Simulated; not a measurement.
**Al wire along [111], 13 atoms a period: bands along the axis**

Aim: is the Al wire along [111], 13 atoms a period a metal or a semiconductor?

Method: DFT PBE, plane waves, PAW; relaxation of a wire's period; PAW set soft_1, in the first sound run; inputs show where later runs differ.

## (1) Starting point

The cell holds 13 atoms: 13 Al. Cell: a = 12.513 Å, b = 11.748 Å, c = 6.997 Å, α = 90.0°, β = 90.0°, γ = 90.0°. Vacuum lies along a and b. The structure's axis is c.

## (2) The relaxed wire

Band widths follow the bond lengths, so the wire is relaxed first. The atoms and the third cell vector are free; the box across stays fixed as vacuum. A Fermi-Dirac smearing is set since the result may be a metal. The pressure printed is a third of the stress's trace over the whole box, vacuum included; only the stress along the axis is relaxed.

Contents of input.yaml:

```yaml
crystal:
  lattice:
    - [12.513, 0.0, 0.0]
    - [0.0, 11.748, 0.0]
    - [0.0, 0.0, 6.9974852626]
  atoms:
    - { symbol: Al, position: [0.385867154, 0.289410964, 0.0] }
    - { symbol: Al, position: [0.500016894, 0.499998693, 0.0] }
    - { symbol: Al, position: [0.614166634, 0.289410964, 0.0] }
    - { symbol: Al, position: [0.728316374, 0.499998693, 0.0] }
    - { symbol: Al, position: [0.385867154, 0.429802783, 0.333333333] }
    - { symbol: Al, position: [0.500016894, 0.640390512, 0.333333333] }
    - { symbol: Al, position: [0.614166634, 0.429802783, 0.333333333] }
    - { symbol: Al, position: [0.385867154, 0.570194602, 0.666666667] }
    - { symbol: Al, position: [0.500016894, 0.359606873, 0.666666667] }
    - { symbol: Al, position: [0.614166634, 0.570194602, 0.666666667] }
    - { symbol: Al, position: [0.271717414, 0.499998693, 0.0] }
    - { symbol: Al, position: [0.385867154, 0.710586422, 0.0] }
    - { symbol: Al, position: [0.614166634, 0.710586422, 0.0] }
kpoints:
  mp_grid: { grid: [1, 1, 12] }
scf:
  occupations: { method: fermi_dirac, width: 0.05 }
hamiltonian:
  xc: pbe
  pseudopotentials: { kind: paw, paw: { folder: soft_1 } }
relax:
  cell: { fix: [a, b, alpha, beta, gamma] }
  max_steps: 45
  f_tol: 0.03
```

On the command line:

```bash
$ dft run input.yaml --threads 4 --pin off --max-ram 16384MiB --backend cpu --events-out ev --progress --plain --runs-dir out
```

Numbers of over 12 decimals in the logs are rounded to 6 here.

What it wrote:

```text
Engine: dft, aarch64-unknown-linux-gnu
Pseudopotentials: kind: paw
Pseudopotential: Al, paw, valence charge 3, recommended cutoff 420 eV (normal), soft_1/Al.paw
Functional definition: PBE
  parameter kappa = 0.804
  parameter beta = 0.066725
  exchange = pbe_x(kappa = kappa, mu = beta*pi^2/3)
  correlation = pbe_c(beta = beta)
Crystal: 13 atoms, lattice volume = 1028.649 Å³
Basis set: ecut = 420 eV, 20057 PW (Γ), exchange–correlation on 180×160×96 points (8 copies of the dense FFT grid, shifted against one another)
Bands: 33, of which v1, the nominal top of the filled ones, is band 20 counted from 1 (19 counted from 0)
Symmetry: 4 space group operations
Space group: P2/m (ITA 10), of the structure as read, at distance tolerance 1.0e-4 Å
k-points: 7 of 12
Non-local potential: Al, projectors of the file, l = 0: 2, l = 1: 2, l = 2: 1
PAW form: soft (Blöchl's): semilocal exchange-correlation on the pseudo side does not see the compensation charge
PAW one-centre angular grid: Al, 110 points (default); XC on 64 Gauss nodes
Initial density: superposition of atomic densities (neutral atoms: chi_scale 0, normalization atom)
Initial wavefunctions: pseudopotential atomic-orbital guess
Functional: x = pbe(κ = 0.804, μ = 0.219515), c = pbe(β = 0.066725)
SCF iter   1: F=—  HF=-6981.136249 eV  |F-HF|=—  |Δ(HF+E_count)|=         —  Δρ=1.49e-2  dr2=1.51e1  ethr=3.10e-3  ⟨swp⟩=9.7  Hψ=1480  notcnv=0
preconditioner: auto → LDOS  [insulator: Δε(μ)=0.159 eV  Ē_g=5.443 eV  σ=0.050 eV  W_gap=0.66  n_scr=68 (ndim 8)  ℏωp=7.2 eV  f_vac=0.441  D(μ)=2.47/eV (n_scr^D=4)  ε∞_Penn≈2.8  β→1.0]
SCF iter   2: F=—  HF=-6984.415443 eV  |F-HF|=—  |Δ(HF+E_count)|=    3.28e0  Δρ=2.04e-2  dr2=3.44e1  ethr=3.10e-3  ⟨swp⟩=5.4  Hψ=817  notcnv=0  defer=26  recentre
SCF iter   3: F=—  HF=-6978.044751 eV  |F-HF|=—  |Δ(HF+E_count)|=    6.37e0  Δρ=3.16e-3  dr2=4.83e-1  ethr=3.10e-3  ⟨swp⟩=4.6  Hψ=746  notcnv=0  defer=16
SCF iter   4: F=—  HF=-6977.941460 eV  |F-HF|=—  |Δ(HF+E_count)|=   1.03e-1  Δρ=4.81e-4  dr2=5.48e-3  ethr=1.24e-3  ⟨swp⟩=3.4  Hψ=409  notcnv=0  defer=18
SCF iter   5: F=—  HF=-6977.942819 eV  |F-HF|=—  |Δ(HF+E_count)|=   1.36e-3  Δρ=1.55e-4  dr2=4.04e-4  ethr=1.41e-5  ⟨swp⟩=2.3  Hψ=374  notcnv=0  defer=19
SCF iter   6: F=—  HF=-6977.942999 eV  |F-HF|=—  |Δ(HF+E_count)|=   1.80e-4  Δρ=4.02e-5  dr2=7.10e-5  ethr=1.04e-6  ⟨swp⟩=2.1  Hψ=339  notcnv=0  defer=19
SCF iter   7: F=—  HF=-6977.943089 eV  |F-HF|=—  |Δ(HF+E_count)|=   8.98e-5  Δρ=1.33e-5  dr2=4.22e-6  ethr=1.82e-7  ⟨swp⟩=2.0  Hψ=323  notcnv=0  defer=19
SCF iter   8: F=—  HF=-6977.943091 eV  |F-HF|=—  |Δ(HF+E_count)|=   1.48e-6  Δρ=3.10e-6  dr2=1.97e-7  ethr=1.08e-8  ⟨swp⟩=2.0  Hψ=338  notcnv=0  defer=19
SCF iter   9: F=-6977.943091 eV  HF=-6977.943091 eV  |F-HF|=1.29e-8  |Δ(HF+E_count)|=   9.44e-8  Δρ=8.14e-7  dr2=2.41e-8  ethr=2.56e-10  ⟨swp⟩=5.0  Hψ=797  notcnv=0
SCF 1 converged in 9 iterations: F = -6977.943091 eV  dr2 = 2.41e-8
  greatest PAW one-centre occupation: 0.516 electrons in one spin orbital (limit 2), on the Al atom at site 10 (counted from 0), in its partial waves of l = 0
relax step   1: F+E_penalty+E_count = -6977.94309073 eV  Δ(F+E_penalty+E_count) = +0.000e0 eV  max|allowed force component| = 6.600e-1 eV/Å  Δτ_max = 0.0000 Å  P = -1.300 GPa  Ω = 1028.649 Å³  fix = [a, b, alpha, beta, gamma]  reactions: a -0.843, b -0.849 GPa; alpha +0.000 GPa/rad  (9 SCF iters, dr2 threshold 1.00e-7 eV, accepted)
Crystal: 13 atoms, lattice volume = 979.253 Å³
Basis set: ecut = 420 eV, 19169 PW (Γ), exchange–correlation on 180×160×96 points (8 copies of the dense FFT grid, shifted against one another)
Initial density: handed on by an earlier stage of this run
Initial wavefunctions: those handed on with the density
iter 1 solved again at ethr=1.27e-3 eV; its pass at ethr=3.10e-3 eV (dr2=4.94e-1 eV) is discarded
SCF iter   1: F=—  HF=-6978.775325 eV  |F-HF|=—  |Δ(HF+E_count)|=         —  Δρ=2.91e-3  dr2=5.47e-1  ethr=1.27e-3  ⟨swp⟩=1.7  Hψ=1528  notcnv=0
preconditioner: auto → Resta (q_TF=auto, 1.594 Å⁻¹)  ε∞=2.9  [insulator: Δε(μ)=0.249 eV  Ē_g=5.448 eV  σ=0.050 eV  W_gap=0.83  n_scr=68 (ndim 8)  ℏωp=7.4 eV  f_vac=0.504  D(μ)=1.13/eV (n_scr^D=0)  ε∞_Penn≈2.9  vacuum switching on, ρ_ref=2.2e-3 e/Å³]
SCF iter   2: F=—  HF=-6978.654024 eV  |F-HF|=—  |Δ(HF+E_count)|=   1.21e-1  Δρ=9.22e-4  dr2=1.89e-2  ethr=1.27e-3  ⟨swp⟩=3.1  Hψ=463  notcnv=0  defer=3
SCF iter   3: F=—  HF=-6978.648550 eV  |F-HF|=—  |Δ(HF+E_count)|=   5.47e-3  Δρ=4.65e-4  dr2=3.61e-3  ethr=4.84e-5  ⟨swp⟩=2.0  Hψ=473  notcnv=0  defer=8
SCF iter   4: F=—  HF=-6978.647663 eV  |F-HF|=—  |Δ(HF+E_count)|=   8.87e-4  Δρ=1.37e-4  dr2=4.13e-4  ethr=9.25e-6  ⟨swp⟩=2.0  Hψ=346  notcnv=0  defer=8
SCF iter   5: F=—  HF=-6978.647628 eV  |F-HF|=—  |Δ(HF+E_count)|=   3.52e-5  Δρ=4.05e-5  dr2=6.51e-5  ethr=1.06e-6  ⟨swp⟩=2.3  Hψ=310  notcnv=0  defer=8
SCF iter   6: F=—  HF=-6978.647625 eV  |F-HF|=—  |Δ(HF+E_count)|=   2.97e-6  Δρ=8.82e-6  dr2=1.96e-6  ethr=1.67e-7  ⟨swp⟩=2.3  Hψ=327  notcnv=0  defer=8
SCF iter   7: F=-6978.647626 eV  HF=-6978.647626 eV  |F-HF|=6.87e-8  |Δ(HF+E_count)|=   1.35e-6  Δρ=2.69e-6  dr2=1.99e-7  ethr=3.33e-9  ⟨swp⟩=5.0  Hψ=811  notcnv=0
SCF 2 converged in 7 iterations: F = -6978.647626 eV  dr2 = 1.99e-7
  greatest PAW one-centre occupation: 0.511 electrons in one spin orbital (limit 2), on the Al atom at site 10 (counted from 0), in its partial waves of l = 0
relax step   2: F+E_penalty+E_count = -6978.64762596 eV  Δ(F+E_penalty+E_count) = -7.045e-1 eV  max|allowed force component| = 7.931e-2 eV/Å  Δτ_max = 0.1306 Å  P = -0.087 GPa  Ω = 979.253 Å³  energy of the carried Pulay correction = +2.129e-3 eV  fix = [a, b, alpha, beta, gamma]  reactions: a +0.084, b +0.090 GPa; alpha -0.002 GPa/rad  (7 SCF iters, dr2 threshold 1.30e-6 eV, accepted)
Crystal: 13 atoms, lattice volume = 963.935 Å³
Basis set: ecut = 420 eV, 18839 PW (Γ), exchange–correlation on 180×160×96 points (8 copies of the dense FFT grid, shifted against one another)
iter 1 solved again at ethr=4.20e-5 eV; its pass at ethr=3.10e-3 eV (dr2=1.64e-2 eV) is discarded
SCF iter   1: F=—  HF=-6978.662501 eV  |F-HF|=—  |Δ(HF+E_count)|=         —  Δρ=6.82e-4  dr2=1.68e-2  ethr=4.20e-5  ⟨swp⟩=4.6  Hψ=1450  notcnv=0  defer=2
preconditioner: auto → LDOS  [insulator: Δε(μ)=0.131 eV  Ē_g=5.398 eV  σ=0.050 eV  W_gap=0.57  n_scr=72 (ndim 8)  ℏωp=7.5 eV  f_vac=0.502  D(μ)=2.43/eV (n_scr^D=4)  ε∞_Penn≈2.9  β→1.0]
SCF iter   2: F=—  HF=-6978.662573 eV  |F-HF|=—  |Δ(HF+E_count)|=   7.14e-5  Δρ=5.93e-4  dr2=2.24e-2  ethr=4.20e-5  ⟨swp⟩=2.9  Hψ=530  notcnv=0  defer=4
SCF iter   3: F=—  HF=-6978.658077 eV  |F-HF|=—  |Δ(HF+E_count)|=   4.50e-3  Δρ=8.09e-5  dr2=3.04e-4  ethr=4.20e-5  ⟨swp⟩=2.3  Hψ=324  notcnv=0  defer=4
SCF iter   4: F=—  HF=-6978.658074 eV  |F-HF|=—  |Δ(HF+E_count)|=   2.95e-6  Δρ=2.06e-5  dr2=9.74e-6  ethr=7.79e-7  ⟨swp⟩=2.0  Hψ=354  notcnv=0  defer=1
SCF iter   5: F=-6978.658075 eV  HF=-6978.658075 eV  |F-HF|=4.26e-7  |Δ(HF+E_count)|=   3.78e-7  Δρ=6.45e-6  dr2=4.22e-7  ethr=1.21e-9  ⟨swp⟩=4.1  Hψ=1013  notcnv=0
SCF 3 converged in 5 iterations: F = -6978.658075 eV  dr2 = 4.22e-7
relax step   3: F+E_penalty+E_count = -6978.65807519 eV  Δ(F+E_penalty+E_count) = -1.045e-2 eV  max|allowed force component| = 7.022e-2 eV/Å  Δτ_max = 0.0199 Å  P = +0.042 GPa  Ω = 963.935 Å³  energy of the carried Pulay correction = +2.810e-3 eV  fix = [a, b, alpha, beta, gamma]  reactions: a -0.015, b -0.024 GPa; alpha -0.001 GPa/rad  (5 SCF iters, dr2 threshold 4.72e-7 eV, accepted)
Crystal: 13 atoms, lattice volume = 968.100 Å³
Basis set: ecut = 420 eV, 18909 PW (Γ), exchange–correlation on 180×160×96 points (8 copies of the dense FFT grid, shifted against one another)
iter 1 solved again at ethr=3.09e-6 eV; its pass at ethr=3.10e-3 eV (dr2=1.21e-3 eV) is discarded
SCF iter   1: F=—  HF=-6978.663864 eV  |F-HF|=—  |Δ(HF+E_count)|=         —  Δρ=2.48e-4  dr2=1.47e-3  ethr=3.09e-6  ⟨swp⟩=3.4  Hψ=1357  notcnv=0
preconditioner: auto → LDOS  [insulator: Δε(μ)=0.194 eV  Ē_g=5.392 eV  σ=0.050 eV  W_gap=0.73  n_scr=68 (ndim 8)  ℏωp=7.5 eV  f_vac=0.507  D(μ)=1.71/eV (n_scr^D=4)  ε∞_Penn≈2.9  β→1.0]
SCF iter   2: F=—  HF=-6978.663520 eV  |F-HF|=—  |Δ(HF+E_count)|=   3.44e-4  Δρ=1.32e-4  dr2=4.97e-4  ethr=3.09e-6  ⟨swp⟩=2.4  Hψ=365  notcnv=0
SCF iter   3: F=—  HF=-6978.663419 eV  |F-HF|=—  |Δ(HF+E_count)|=   1.02e-4  Δρ=2.16e-5  dr2=1.55e-5  ethr=1.27e-6  ⟨swp⟩=2.0  Hψ=357  notcnv=0
SCF iter   4: F=—  HF=-6978.663428 eV  |F-HF|=—  |Δ(HF+E_count)|=   9.34e-6  Δρ=5.43e-6  dr2=1.21e-6  ethr=3.98e-8  ⟨swp⟩=2.0  Hψ=363  notcnv=0
SCF iter   5: F=-6978.663428 eV  HF=-6978.663428 eV  |F-HF|=1.64e-7  |Δ(HF+E_count)|=   7.56e-9  Δρ=2.48e-6  dr2=2.50e-7  ethr=7.90e-10  ⟨swp⟩=6.0  Hψ=826  notcnv=0
SCF 4 converged in 5 iterations: F = -6978.663428 eV  dr2 = 2.50e-7
relax step   4: F+E_penalty+E_count = -6978.66342767 eV  Δ(F+E_penalty+E_count) = -5.352e-3 eV  max|allowed force component| = 4.608e-3 eV/Å  Δτ_max = 0.0122 Å  P = +0.048 GPa  Ω = 968.100 Å³  energy of the carried Pulay correction = +2.624e-3 eV  fix = [a, b, alpha, beta, gamma]  reactions: a +0.051, b +0.054 GPa; alpha -0.002 GPa/rad  (5 SCF iters, dr2 threshold 3.08e-7 eV, accepted)
Basis set: ecut = 420 eV, 18909 PW (Γ), exchange–correlation on 180×160×90 points (8 copies of the dense FFT grid, shifted against one another)
Initial wavefunctions: pseudopotential atomic-orbital guess (no wavefunctions were taken with the density)
iter 1 solved again at ethr=1.66e-6 eV; its pass at ethr=3.10e-3 eV (dr2=6.49e-4 eV) is discarded
SCF iter   1: F=—  HF=-6978.661831 eV  |F-HF|=—  |Δ(HF+E_count)|=         —  Δρ=1.55e-5  dr2=5.77e-7  ethr=1.66e-6  ⟨swp⟩=4.3  Hψ=2206  notcnv=0
eigensolver tolerance schedule: the retry pair's looser diagonalisation over-reported the residual by 1123.90 of it (diagonalisation noise at 1.52 of the residual, at the tolerance the schedule requests for it); recorded, not acted on — ethr = c·dr2/N_el stays at c = 1.0e-1
preconditioner: auto → LDOS  [insulator: Δε(μ)=0.191 eV  Ē_g=5.392 eV  σ=0.050 eV  W_gap=0.73  n_scr=68 (ndim 8)  ℏωp=7.5 eV  f_vac=0.506  D(μ)=1.74/eV (n_scr^D=4)  ε∞_Penn≈2.9  β→1.0]
SCF iter   2: F=—  HF=-6978.661893 eV  |F-HF|=—  |Δ(HF+E_count)|=   6.18e-5  Δρ=3.56e-6  dr2=9.59e-7  ethr=1.48e-9  ⟨swp⟩=3.6  Hψ=533  notcnv=0
SCF iter   3: F=—  HF=-6978.661893 eV  |F-HF|=—  |Δ(HF+E_count)|=   1.71e-7  Δρ=1.15e-6  dr2=5.27e-8  ethr=1.48e-9  ⟨swp⟩=2.1  Hψ=316  notcnv=0
SCF iter   4: F=—  HF=-6978.661893 eV  |F-HF|=—  |Δ(HF+E_count)|=   7.89e-9  Δρ=2.02e-7  dr2=9.21e-10  ethr=1.35e-10  ⟨swp⟩=2.0  Hψ=342  notcnv=0
SCF iter   5: F=-6978.661893 eV  HF=-6978.661893 eV  |F-HF|=6.46e-11  |Δ(HF+E_count)|=  1.56e-10  Δρ=5.34e-8  dr2=9.92e-11  ethr=1.00e-12  ⟨swp⟩=6.0  Hψ=899  notcnv=0
SCF 5 converged in 5 iterations: F = -6978.661893 eV  dr2 = 9.92e-11
relax step   5: F+E_penalty+E_count = -6978.66189302 eV  Δ(F+E_penalty+E_count) = +1.535e-3 eV  max|allowed force component| = 4.667e-3 eV/Å  Δτ_max = 0.0000 Å  P = +0.045 GPa  Ω = 968.100 Å³  fix = [a, b, alpha, beta, gamma]  reactions: a +0.049, b +0.052 GPa; alpha -0.002 GPa/rad  stress off target by 3.37e-2 GPa on what of the cell is left free  SCF on the basis re-selected at this cell (its energy is not comparable with the rows above)  (5 SCF iters)
basis re-selected at this cell: Δ(F+E_penalty+E_count) = +1.535e-3 eV, ΔP = -0.003 GPa vs the last step (what re-selecting the basis moved, of the pressure what is left beyond the Pulay correction that the steps carried, after the strain that the cell walked since its last selection, with what the two solves' SCF thresholds leave and, on support functions, any second-order correction that the steps lacked; it is no measure of the basis error at this ecutwfc). The dense FFT grid was sized anew with the basis: this SCF ran on 90×80×45 points, the steps before it on 90×80×48, so part of this shift can come from that change (see relax.cell in the input reference). [rest of the remark cut]
SCF converged after 5 iterations
Free energy (F): -6978.661893 eV
Harris-Foulkes:  -6978.661893 eV  (|F-HF|=6.46e-11)
Internal energy: -6978.644139 eV  (E = F + TS)
E sigma→0 (E₀):  -6978.653016 eV
Entropy (-TS):   -0.017755 eV (-1.366 meV/atom)
Fermi energy:    -1.553934 eV
--- Per-component energies (eV) ---
  E_band       = -195.968905
  E_kinetic    = 263.522039
  E_local      = -2418.962271  (includes V_loc(G=0)·N_el)
  E_nonlocal   = 137.385293
  E_hartree    = 1110.295942
  E_xc         = -470.342700
  E_vxc        = -352.247325  (∫ρ·V_xc dr)
  E_paw        = -6102.877490  (= ΣΔE_a)
  E_vpaw       = -46.258515  (= ΣTr[D̂ρ^β])
  E_aug_tail   = -0.000024  (compensation charges beyond the density's cutoff)
  E_ewald      = 502.335074
  E_smearing   = -0.017755  (= −TS)
  E_closure    = 0.000000  (closes the sum)
  Σ components = -6978.661893   (vs F -6978.661893, Δ=0.00e0)
--- Forces (eV/Å), atoms counted from 1 ---
  atom   1  Al     0.00044605    -0.00051420    -0.00026582
  atom   2  Al     0.00000000     0.00000000     0.00000000
  atom   3  Al    -0.00044605    -0.00051420    -0.00026582
  atom   4  Al    -0.00104242    -0.00000000     0.00000000
  atom   5  Al    -0.00056599    -0.00093437    -0.00466709
  atom   6  Al     0.00000000     0.00174174    -0.00460179
  atom   7  Al     0.00056599    -0.00093437    -0.00466709
  atom   8  Al    -0.00056599     0.00093437     0.00466709
  atom   9  Al    -0.00000000    -0.00174174     0.00460179
  atom  10  Al     0.00056599     0.00093437     0.00466709
  atom  11  Al     0.00104242     0.00000000    -0.00000000
  atom  12  Al     0.00044605     0.00051420     0.00026582
  atom  13  Al    -0.00044605     0.00051420     0.00026582
  max |Σ_I F_I| component: 4.88e-19 eV/Å
--- Stress (GPa, compression-positive) ---
        0.049282      -0.000000      -0.000000
       -0.000000       0.051929       0.001804
       -0.000000       0.001804       0.033687
  P = ⅓ Tr σ = 0.0450 GPa (0.450 kbar)
--- Relaxed structure (4 steps of the walk, 4 accepted, 1 SCFs on fresh bases) ---
  F+E_penalty+E_count = -6978.66189302 eV   max|allowed force component| = 4.667e-3 eV/Å   (the final SCF, on the basis selected at the relaxed cell)
  cell:  # Å, volume = 968.1002 Å³
    - [12.513, 0, 0]
    - [0, 11.748, 0]
    - [0, 0, 6.585594]
  atoms:
    - { symbol: Al, position: [0.390914, 0.298754, 5.414233639758942e-5] }
    - { symbol: Al, position: [0.500016894, 0.500000, -1.2067573711734295e-19] }
    - { symbol: Al, position: [0.609120, 0.298754, 5.414233639758942e-5] }
    - { symbol: Al, position: [0.718218, 0.500000, -1.2067573711734165e-19] }
    - { symbol: Al, position: [0.385864, 0.429849, 0.338450] }
    - { symbol: Al, position: [0.500016894, 0.640325, 0.338281] }
    - { symbol: Al, position: [0.614170, 0.429849, 0.338450] }
    - { symbol: Al, position: [0.385864, 0.570151, 0.661550] }
    - { symbol: Al, position: [0.500016894, 0.359675, 0.661719] }
    - { symbol: Al, position: [0.614170, 0.570151, 0.661550] }
    - { symbol: Al, position: [0.281816, 0.500000, -1.206757371173413e-19] }
    - { symbol: Al, position: [0.390914, 0.701246, -5.414233639758966e-5] }
    - { symbol: Al, position: [0.609120, 0.701246, -5.4142336397589666e-5] }
```

Run time: 23 s. Hardware: 4 threads of Arm Neoverse V1, shared host; peak memory 1.4 GiB.

(Continued in part 2 of 2.)

[Logs are printed without paths, hosts, clocks, repeated set-up lines and the standing remarks that a program may print on its own settings, such as how far it seeks lower states.]

[Hosts, paths, dates, database ids (printed as entryN), source tags and the programs' standing remarks are cut or masked in the printed files.]
